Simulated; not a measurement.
# ErBi (Fm-3m): electron–phonon coupling and resistivity, part 3 of 4

Aim: how strongly do electrons couple to phonons in ErBi (Fm-3m), and what resistivity does that give?

DFT PBEsol, scalar-relativistic, plane waves, PAW, the trivalent lanthanide norm-conserving with 4f in the core.

So far, coupling constant λ: step 4 (resistivity: q 2×2×2, k 4×4×4, scattering 8×8×8) 0.135. Also resistivity at 300 K (μΩ cm): step 4 29.6.

## 5. Coupling and resistivity: q 2×2×2, k 6×6×6, scattering 12×12×12

The next rung changes the k mesh of the density and its response; the scattering mesh, which samples the Fermi surface; the phonon self-energy between the q points, now taken in.

input.yaml reads:

```yaml
crystal:
  lattice:
    - [0.0, 3.0914414272, 3.0914414272]
    - [3.0914414272, 0.0, 3.0914414272]
    - [3.0914414272, 3.0914414272, 0.0]
  atoms:
    - { symbol: Er, position: [0.5, 0.5, 0.5] }
    - { symbol: Bi, position: [0.0, 0.0, 0.0] }
kpoints:
  mp_grid: { grid: [6, 6, 6] }
hamiltonian:
  xc: pbesol
  pseudopotentials:
    kind: paw
    paw: { Er: "pseudopotentials/pbe/nc/lanthanide_3plus/Er.nc.paw" }
scf:
  occupations: { method: methfessel_paxton, width: 0.2 }
output:
  eigenvalues: true
phonons:
  method: dfpt
  qmesh: [2, 2, 2]
  temperatures: { t_max: 1000, t_step: 50 }
  qpath:
    path:
      - [[0.0, 0.0, 0.0], [0.5, 0.0, 0.5], [0.625, 0.25, 0.625]]
      - [[0.375, 0.375, 0.75], [0.0, 0.0, 0.0], [0.5, 0.5, 0.5], [0.5, 0.25, 0.75], [0.5, 0.0, 0.5]]
    npoints: 10
  electrical_resistivity:
    mesh: [12, 12, 12]
    temperatures: [20.0, 50.0, 77.0, 100.0, 150.0, 200.0, 300.0, 400.0, 600.0, 800.0]
  superconductivity: { mesh: [12, 12, 12] }
```

The run is started by

```
$ dft run input.yaml --threads 4 --pin off --max-ram 10240MiB --backend cpu --events-out ev --progress --plain --runs-dir out
```

Numbers of over 12 decimals in the logs are rounded to 6 here.

Log:

```text
[...]
Crystal: 2 atoms, lattice volume = 59.090 Å³
Basis set: ecut = 761.918815 eV, 2741 PW (Γ), exchange–correlation on 80×80×80 points (8 copies of the dense FFT grid, shifted against one another)
Bands: 17, of which v1, the nominal top of the filled ones, is band 13 counted from 1 (12 counted from 0)
Symmetry: 48 space group operations
k-points: 16 of 216
[...]
not converged in the mesh (λ): between neighbouring meshes, the two finest first, λ moves by 6.13 % and 11.32 % and the anisotropic transition temperature over the full bandwidth at μ* = 0.13 by nothing (neither mesh has one) and nothing (neither mesh has one); converged means that the two finest part by at most 2.00 % and 5.00 %
  vibrations of 8 cells: unjudged by the run; compare a larger repeat
[...]
[key lines of the parts left out:]
SCF converged after 9 iterations
Free energy (F): -13469.257351 eV
Fermi energy:    11.052392 eV
```

The job ended after 63 s (4 threads of Arm Neoverse V1, shared host; peak memory 1.5 GiB; 3.9 min of CPU time).

This step gave:

- zero point energy: 0.03272 eV/cell
- highest frequency, solved or plainly interpolated: 127.2 cm⁻¹
- Debye temperature (second moment): 171 K
- resistivity at 300 K: 22.79 μΩ cm
- coupling constant λ: 0.1187
- density of states at the Fermi level: 0.1453 states/eV a spin and cell
- log mean phonon energy ħω_log: 10.38 meV
- transport coupling constant λ_tr: 0.1269, 0.1269, 0.1269 (xx, yy, zz)
- Drude plasma energy: 2.555, 2.555, 2.555 eV (xx, yy, zz)
- resistivity times mean free path: 55.81, 55.81, 55.81 × 10⁻¹⁶ Ω m² (xx, yy, zz)
- coupling λ by branch: 0.0126, 0.0143, 0.0157, 0.0278, 0.028, 0.0202 (branches by rank of frequency)

By its own test the run is not converged in the mesh. λ = 0.119 and 22.8 μΩ cm at 300 K, against 0.135 and 29.6 in the run with q 2×2×2, k 4×4×4, scattering 8×8×8 (-12.1 % and -23.1 %). N(E_F) moves by -12.0 % and the coupling-weighted phonon energy by -0.0 %; λ goes as N/ω², which would give -12.0 % if the matrix elements stayed. The run's own test puts 59 % between its two finest meshes on the component of the resistivity at 300 K that moves most, more than that change.

## 6. Coupling and resistivity: volume × 1.02

A change of volume stiffens or softens the phonons and widens or narrows the bands.

input.yaml, the sections that differ from step 5:

```yaml
crystal:
  lattice:
    - [0.0, 3.1119151459, 3.1119151459]
    - [3.1119151459, 0.0, 3.1119151459]
    - [3.1119151459, 3.1119151459, 0.0]
  atoms:
    - { symbol: Er, position: [0.5, 0.5, 0.5] }
    - { symbol: Bi, position: [0.0, 0.0, 0.0] }
kpoints:
  mp_grid: { grid: [4, 4, 4] }
phonons:
  method: dfpt
  qmesh: [2, 2, 2]
  temperatures: { t_max: 1000, t_step: 50 }
  qpath:
    path:
      - [[0.0, 0.0, 0.0], [0.5, 0.0, 0.5], [0.625, 0.25, 0.625]]
      - [[0.375, 0.375, 0.75], [0.0, 0.0, 0.0], [0.5, 0.5, 0.5], [0.5, 0.25, 0.75], [0.5, 0.0, 0.5]]
    npoints: 10
  electrical_resistivity:
    mesh: [8, 8, 8]
    temperatures: [20.0, 50.0, 77.0, 100.0, 150.0, 200.0, 300.0, 400.0, 600.0, 800.0]
  electron_occupations: "off"
# hamiltonian, scf, output: as in step 5
```

Log:

```text
[...]
Crystal: 2 atoms, lattice volume = 60.272 Å³
Basis set: ecut = 761.918815 eV, 2891 PW (Γ), exchange–correlation on 80×80×80 points (8 copies of the dense FFT grid, shifted against one another)
Bands: 17, of which v1, the nominal top of the filled ones, is band 13 counted from 1 (12 counted from 0)
Symmetry: 48 space group operations
k-points: 8 of 64
[...]
SCF iter   1: F=—  HF=-13469.377095 eV  |F-HF|=—  |Δ(HF+E_count)|=         —  Δρ=2.97e-2  dr2=5.52e-1  ethr=3.10e-3  ⟨swp⟩=5.1  Hψ=578  notcnv=0
[...]
SCF iter   9: F=-13469.214144 eV  HF=-13469.214144 eV  |F-HF|=7.28e-12  |Δ(HF+E_count)|=  6.37e-11  S|Δr|=    0.00e0  Δρ=2.78e-8  dr2=5.00e-13  ethr=1.00e-12  ⟨swp⟩=7.9  Hψ=731  notcnv=0
SCF 1 converged in 9 iterations: F = -13469.214144 eV  dr2 = 5.00e-13
[...]
SCF iter   4: F=-13469.214144 eV  HF=-13469.214144 eV  |F-HF|=1.09e-11  |Δ(HF+E_count)|=  3.64e-12  S|Δr|=    0.00e0  Δρ=1.08e-7  dr2=3.78e-12  ethr=1.00e-12  ⟨swp⟩=2.0  Hψ=237  notcnv=0
SCF 2 converged in 4 iterations: F = -13469.214144 eV  dr2 = 3.78e-12
[...]
SCF iter   1: F=—  HF=-13469.377095 eV  |F-HF|=—  |Δ(HF+E_count)|=         —  Δρ=2.97e-2  dr2=5.52e-1  ethr=3.10e-3  ⟨swp⟩=5.1  Hψ=578  notcnv=0
[...]
SCF iter   9: F=-13469.214144 eV  HF=-13469.214144 eV  |F-HF|=1.27e-11  |Δ(HF+E_count)|=  6.37e-11  S|Δr|=    0.00e0  Δρ=2.87e-8  dr2=5.05e-13  ethr=1.00e-12  ⟨swp⟩=3.1  Hψ=311  notcnv=0
SCF 3 converged in 9 iterations: F = -13469.214144 eV  dr2 = 5.05e-13
[...]
SCF converged after 9 iterations
[...]
Free energy (F): -13469.214144 eV
[...]
Internal energy: -13469.218161 eV  (E = F + TS)
E sigma→0 (E₀):  -13469.215148 eV
Entropy (-TS):   0.004017 eV (2.009 meV/atom)
Fermi energy:    10.818128 eV
[...]
--- Band table (eV; the first three rows and the last of 8) ---
  k-point 0: bands = [... 9 lower, -0.5234, 11.8847, 11.8847, 11.8847, 12.0587, 12.0587, 12.0587, 12.8527]
  k-point 1: bands = [... 9 lower, 0.0246, 8.2188, 9.9329, 9.9329, 12.4758, 12.7949, 12.7949, 15.6494]
  k-point 2: bands = [... 9 lower, 0.7458, 6.3223, 9.1196, 9.1196, 13.7575, 13.7575, 13.7628, 13.9991]
  k-point 7: bands = [... 9 lower, 0.6762, 8.3984, 8.3984, 8.4302, 13.2858, 13.2858, 13.4502, 14.5149]
[...]
ASR residual: 1.906e-5 → 0.000e0 eV/Å²; symmetrization residual: 5.196e-8 eV/Å²
  ASR residual per site (eV/Å²): 8.59e-6 1.91e-5
  Γ frequencies (cm⁻¹): 0.00 0.00 0.00 112.24 112.24 112.24
--- Phonons (arbitrary-q DFPT): 3 irreducible q on the 2×2×2 mesh ---
[...]
interpolated dispersion: 62 rows × 6 modes
[...]
--- Electrical resistivity: potentials and phonons of a 2×2×2 supercell ---
[...]
at the Fermi level of each mesh (of a tensor a third of its trace):
[...]
8×8×8                     0.1515              2.2296    0.1260    0.1348          11.087
          4×4×4                     0.1492              1.6098    0.1237    0.1291          11.032
  resistivity on the deck's mesh, µΩ·cm:
[...]
20.00     1.4399e-1              no     1.4399e-1     1.4399e-1     1.4399e-1       2.3003e-1         1.4886e-1
     50.00      2.7121e0              no      2.7121e0      2.7121e0      2.7121e0        3.1103e0          2.5900e0
     77.00      6.2641e0              no      6.2641e0      6.2641e0      6.2641e0        6.5605e0          5.9439e0
    100.00      9.2030e0              no      9.2030e0      9.2030e0      9.2031e0        9.4233e0          8.7235e0
    150.00      1.5179e1              no      1.5179e1      1.5179e1      1.5179e1        1.5339e1          1.4385e1
    200.00      2.0842e1              no      2.0842e1      2.0842e1      2.0842e1        2.0999e1          1.9753e1
    300.00      3.1740e1              no      3.1740e1      3.1740e1      3.1740e1        3.1978e1          3.0084e1
    400.00      4.2343e1              no      4.2343e1      4.2343e1      4.2343e1        4.2770e1          4.0127e1
    600.00      6.3076e1              no      6.3076e1      6.3076e1      6.3076e1        6.4144e1          5.9719e1
    800.00      8.3461e1              no      8.3461e1      8.3461e1      8.3461e1        8.5427e1          7.8891e1
[...]
vibrations of 8 cells: unjudged by the run; compare a larger repeat
[...]
```

The job ended after 26 s (4 threads; peak memory 1.2 GiB; 93 s of CPU time).

This step gave:

```yaml
volume_per_atom: 30.14 Å³
zero_point_energy: 0.03141 eV/cell
highest_frequency_solved_or_plainly_interpolated: 121.8 cm⁻¹
debye_temperature_second_moment: 164 K
resistivity_at_300_k: 31.74 μΩ cm
coupling_constant_lambda: 0.126
density_of_states_at_the_fermi_level: 0.1515 states/eV a spin and cell
log_mean_phonon_energy_omega_log: 11.09 meV
transport_coupling_constant_lambda_tr: 0.1348, 0.1348, 0.1348 (xx, yy, zz)
drude_plasma_energy: 2.23, 2.23, 2.23 eV (xx, yy, zz)
resistivity_times_mean_free_path: 64.79, 64.79, 64.79 × 10⁻¹⁶ Ω m² (xx, yy, zz)
second_moment_phonon_energy_omega: 11.99 meV, from the broadened α²F curve
coupling_lambda_by_branch: 0.00695, 0.0103, 0.0154, 0.0353, 0.0386, 0.0194 (branches by rank of frequency)
```

The Eliashberg function α²F has structure finer than the step of the table below, so its rows give means over 0.5 meV, whole bins alone (the curve runs from 0.059 to 15.0 meV). Peaks (meV: height): α²F 13.39: 0.467, 14.10: 0.405; α²F tr 13.39: 0.511, 14.10: 0.354.

Eliashberg function α²F against phonon energy; means over each step:

| phonon energy (meV) | α²F | α²F tr |
| --- | --- | --- |
| 1.5 | 2.0e-5 | 0 |
| 2.0 | 1.3e-4 | 7.3e-5 |
| 2.5 | 3.1e-4 | 1.5e-4 |
| 3.0 | 7.6e-4 | 3.6e-4 |
| 3.5 | 0.00181 | 8.7e-4 |
| 4.0 | 0.00215 | 0.00117 |
| 4.5 | 0.00271 | 0.00187 |
| 5.0 | 0.00476 | 0.00447 |
| 5.5 | 0.0166 | 0.0218 |
| 6.0 | 0.0242 | 0.0292 |
| 6.5 | 0.0350 | 0.0400 |
| 7.0 | 0.0246 | 0.0260 |
| 7.5 | 0.0196 | 0.0210 |
| 8.0 | 0.0168 | 0.0185 |
| 8.5 | 0.0162 | 0.0175 |
| 9.0 | 0.0173 | 0.0172 |
| 9.5 | 0.0192 | 0.0172 |
| 10.0 | 0.0192 | 0.0176 |
| 10.5 | 0.0123 | 0.0128 |
| 11.0 | 0.00583 | 0.00388 |
| 11.5 | 0.0388 | 0.0283 |
| 12.0 | 0.0981 | 0.0853 |
| 12.5 | 0.165 | 0.171 |
| 13.0 | 0.224 | 0.273 |
| 13.5 | 0.370 | 0.406 |
| 14.0 | 0.258 | 0.246 |
| 14.5 | 0.0671 | 0.108 |

Resistivity, by row:

| T (K) | ρ_xx (μΩ cm) | ρ_yy | ρ_zz | ρ by Ziman's lowest order, mean | ρ by relaxation times, mean | within 2 % of the coarser mesh |
| --- | --- | --- | --- | --- | --- | --- |
| 20 | 0.144 | 0.144 | 0.144 | 0.23 | 0.1489 | no |
| 50 | 2.712 | 2.712 | 2.712 | 3.11 | 2.59 | no |
| 77 | 6.264 | 6.264 | 6.264 | 6.561 | 5.944 | no |
| 100 | 9.203 | 9.203 | 9.203 | 9.423 | 8.723 | no |
| 150 | 15.18 | 15.18 | 15.18 | 15.34 | 14.38 | no |
| 200 | 20.84 | 20.84 | 20.84 | 21 | 19.75 | no |
| 300 | 31.74 | 31.74 | 31.74 | 31.98 | 30.08 | no |
| 400 | 42.34 | 42.34 | 42.34 | 42.77 | 40.13 | no |
| 600 | 63.08 | 63.08 | 63.08 | 64.14 | 59.72 | no |
| 800 | 83.46 | 83.46 | 83.46 | 85.43 | 78.89 | no |

Some states were left unconverged by the eigensolver. By its own test the run is not converged in the mesh. λ = 0.126 and 31.7 μΩ cm at 300 K, against 0.135 and 29.6 in the run with q 2×2×2, k 4×4×4, scattering 8×8×8 (-6.7 % and +7.1 %). N(E_F) moves by -8.2 % and the coupling-weighted phonon energy by -3.2 %; λ goes as N/ω², which would give -2.0 % if the matrix elements stayed. The run's own test puts 82 % between its two finest meshes on the component of the resistivity at 300 K that moves most, more than that change; on the next coarser mesh the mean ρ changes by +4.7 % between the two runs, against +7.1 % on the finest.

## 7. Coupling and resistivity: q 3×3×3, k 9×9×9, scattering 12×12×12

The next rung changes the q mesh, which sets the reach of the force constants and couplings; the k mesh of the density and its response.

input.yaml, the sections that differ from step 6:

```yaml
crystal:
  lattice:
    - [0.0, 3.0914414272, 3.0914414272]
    - [3.0914414272, 0.0, 3.0914414272]
    - [3.0914414272, 3.0914414272, 0.0]
  atoms:
    - { symbol: Er, position: [0.5, 0.5, 0.5] }
    - { symbol: Bi, position: [0.0, 0.0, 0.0] }
kpoints:
  mp_grid: { grid: [9, 9, 9] }
phonons:
  method: dfpt
  qmesh: [3, 3, 3]
  temperatures: { t_max: 1000, t_step: 50 }
  qpath:
    path:
      - [[0.0, 0.0, 0.0], [0.5, 0.0, 0.5], [0.625, 0.25, 0.625]]
      - [[0.375, 0.375, 0.75], [0.0, 0.0, 0.0], [0.5, 0.5, 0.5], [0.5, 0.25, 0.75], [0.5, 0.0, 0.5]]
    npoints: 10
  electrical_resistivity:
    mesh: [12, 12, 12]
    temperatures: [20.0, 50.0, 77.0, 100.0, 150.0, 200.0, 300.0, 400.0, 600.0, 800.0]
  superconductivity: { mesh: [12, 12, 12] }
# hamiltonian, scf, output: as in step 6
```

Log:

```text
[...]
Crystal: 2 atoms, lattice volume = 59.090 Å³
Basis set: ecut = 761.918815 eV, 2741 PW (Γ), exchange–correlation on 80×80×80 points (8 copies of the dense FFT grid, shifted against one another)
Bands: 17, of which v1, the nominal top of the filled ones, is band 13 counted from 1 (12 counted from 0)
Symmetry: 48 space group operations
k-points: 35 of 729
[...]
0.14          -             -    none_found    none_found    none_found    none_found     none_found
      0.16          -             -    none_found    none_found    none_found    none_found     none_found
      0.20          -             -    none_found    none_found    none_found    none_found     none_found
  none_found: no transition down to 0.1 K
[...]
vibrations of 27 cells: unjudged by the run; compare a larger repeat
[...]
[key lines of the parts left out:]
SCF converged after 9 iterations
Free energy (F): -13469.267279 eV
Fermi energy:    11.308352 eV
```

Run time: 5.2 min. Hardware: 4 threads; peak memory 2.9 GiB.

This step gave:

```yaml
volume_per_atom: 29.54 Å³
zero_point_energy: 0.03316 eV/cell
highest_frequency_solved_or_plainly_interpolated: 129.5 cm⁻¹
debye_temperature_second_moment: 175 K
resistivity_at_300_k: 22.59 μΩ cm
coupling_constant_lambda: 0.1167
density_of_states_at_the_fermi_level: 0.145 states/eV a spin and cell
log_mean_phonon_energy_omega_log: 10.68 meV
transport_coupling_constant_lambda_tr: 0.1256, 0.1256, 0.1256 (xx, yy, zz)
drude_plasma_energy: 2.552, 2.552, 2.552 eV (xx, yy, zz)
resistivity_times_mean_free_path: 55.93, 55.93, 55.93 × 10⁻¹⁶ Ω m² (xx, yy, zz)
second_moment_phonon_energy_omega: 12.57 meV
coupling_lambda_by_branch: 0.0118, 0.0136, 0.0147, 0.0264, 0.0261, 0.024 (branches by rank of frequency)
```

By its own test the run is not converged in the mesh. λ = 0.117 and 22.6 μΩ cm at 300 K, against 0.119 and 22.8 in the run with q 2×2×2, k 6×6×6, scattering 12×12×12 (-1.7 % and -0.9 %).

## 8. Resistivity: q 4×4×4, k 12×12×12, scattering 16×16×16

The next rung changes the q mesh, which sets the reach of the force constants and couplings; the k mesh of the density and its response; the scattering mesh, which samples the Fermi surface.

input.yaml, the sections that differ from step 7:

```yaml
kpoints:
  mp_grid: { grid: [12, 12, 12] }
phonons:
  method: dfpt
  qmesh: [4, 4, 4]
  temperatures: { t_max: 1000, t_step: 50 }
  qpath:
    path:
      - [[0.0, 0.0, 0.0], [0.5, 0.0, 0.5], [0.625, 0.25, 0.625]]
      - [[0.375, 0.375, 0.75], [0.0, 0.0, 0.0], [0.5, 0.5, 0.5], [0.5, 0.25, 0.75], [0.5, 0.0, 0.5]]
    npoints: 10
  electrical_resistivity:
    mesh: [16, 16, 16]
    temperatures: [20.0, 50.0, 77.0, 100.0, 150.0, 200.0, 300.0, 400.0, 600.0, 800.0]
  superconductivity: { mesh: [16, 16, 16] }
# crystal, hamiltonian, scf, output: as in step 7
```

Log:

```text
[...]
Crystal: 2 atoms, lattice volume = 59.090 Å³
Basis set: ecut = 761.918815 eV, 2741 PW (Γ), exchange–correlation on 80×80×80 points (8 copies of the dense FFT grid, shifted against one another)
Bands: 17, of which v1, the nominal top of the filled ones, is band 13 counted from 1 (12 counted from 0)
Symmetry: 48 space group operations
k-points: 72 of 1728
[...]
none_found: no transition down to 0.1 K
[...]
converged in the mesh: between neighbouring meshes, the two finest first, λ moves by 0.75 % and 5.27 % and the anisotropic transition temperature over the full bandwidth at μ* = 0.13 by nothing (neither mesh has one) and nothing (neither mesh has one); converged means that the two finest part by at most 2.00 % and 5.00 %
  vibrations of 64 cells: unjudged by the run; compare a larger repeat
[...]
[key lines of the parts left out:]
SCF converged after 9 iterations
Free energy (F): -13469.269183 eV
Fermi energy:    11.216706 eV
```

Wall time 24 min (4 threads); peak memory 6.4 GiB.

Numbers from this step:

- zero point energy: 0.03330 eV/cell
- highest frequency, solved or plainly interpolated: 131.5 cm⁻¹
- Debye temperature (second moment): 176 K
- resistivity at 300 K: 21.04 μΩ cm
- coupling constant λ: 0.1255
- density of states at the Fermi level: 0.1531 states/eV a spin and cell
- log mean phonon energy ħω_log: 10.63 meV
- transport coupling constant λ_tr: 0.1354, 0.1354, 0.1354 (xx, yy, zz)
- Drude plasma energy: 2.753, 2.753, 2.753 eV (xx, yy, zz)
- resistivity times mean free path: 49.93, 49.93, 49.93 × 10⁻¹⁶ Ω m² (xx, yy, zz)
- second-moment phonon energy ħω₂: 12.62 meV
- coupling λ by branch: 0.0126, 0.0139, 0.0155, 0.0289, 0.0267, 0.0279 (branches by rank of frequency)

(Continued in part 4 of 4.)

[Logs are printed without paths, hosts, clocks, repeated set-up lines and the standing remarks that a program may print on its own settings, such as how far it seeks lower states.]

[Hosts, paths, dates, database ids (printed as entryN), source tags and the programs' standing remarks are cut or masked in the printed files.]
